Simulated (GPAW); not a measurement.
Entries from a set of simulations; values are calculated unless marked as measured.

## Zr2NOS MXene monolayer in an electric field

The cell holds 5 atoms: 1 S, 2 Zr, 1 N and 1 O. Its edges and angles: a = 3.304 Å, b = 3.304 Å, c = 19.233 Å, α = 90.0°, β = 90.0°, γ = 120.0°. Vacuum lies along c.

```xyz
5
Lattice="3.3045 0.0000 0.0000 -1.6522 2.8618 0.0000 0.0000 0.0000 19.2335" Properties=species:S:1:pos:R:3
S     0.0000    1.9078    7.0000
Zr    1.6522    0.9539    8.6183
N     0.0000    0.0000    9.9910
Zr    0.0000    1.9078   11.2928
O     1.6522    0.9539   12.2335
```

```yaml
method: GPAW, PAW setups; slab in vacuum (and 2 further levels or steps)
program: GPAW 26.7.0
settings_of_one_run: mode pw, cutoff 500 eV, PBE, k mesh (12, 12), fermi-dirac smearing, smearing width 0.05 eV, nbands 160, dipole on, probe 4.8 Å, vac 7 Å
cost: 9 runs, 24 min in all on 1 thread of AMD EPYC 9B14 (Zen 4), shared host (the runs of this entry)
notes: The relaxation of atoms and cell ran in a fully periodic cell without the dipole layer, so the atoms of this polar layer felt a small spurious field. The cell holds an odd number of electrons, so without spin polarisation it must come out metallic and without a moment, whatever its true state. The layer’s cell and atoms come from the relaxation; spin-orbit coupling and temperature are left out.
work_function_upper_and_lower_face: 4.527 and 5.672 eV
dipole_along_the_normal: 0.0599 e Å
induced_dipole_per_field: 0.347 e Å per V/Å
out_of_plane_polarisability_per_area_alpha_eps_0_a: 6.64 Å
```

The field induces 0.347 e Å per V/Å, a polarisable thickness α/(ε0 A) of 6.64 Å beside 5.23 Å between the outermost nuclei. A perfect conductor would give the distance between its two image planes; a dielectric of thickness t gives t(1 - 1/ε). The two faces differ by 1.1 eV, the step that the slab's dipole makes (e p/(ε0 A) gives 1.1 eV), so the dipole layer is needed.

[Logs are printed without paths, hosts, clocks, repeated set-up lines and the standing remarks that a program may print on its own settings, such as how far it seeks lower states.]

[Hosts, paths, dates, database ids (printed as entryN), source tags and the programs' standing remarks are cut or masked in the printed files.]
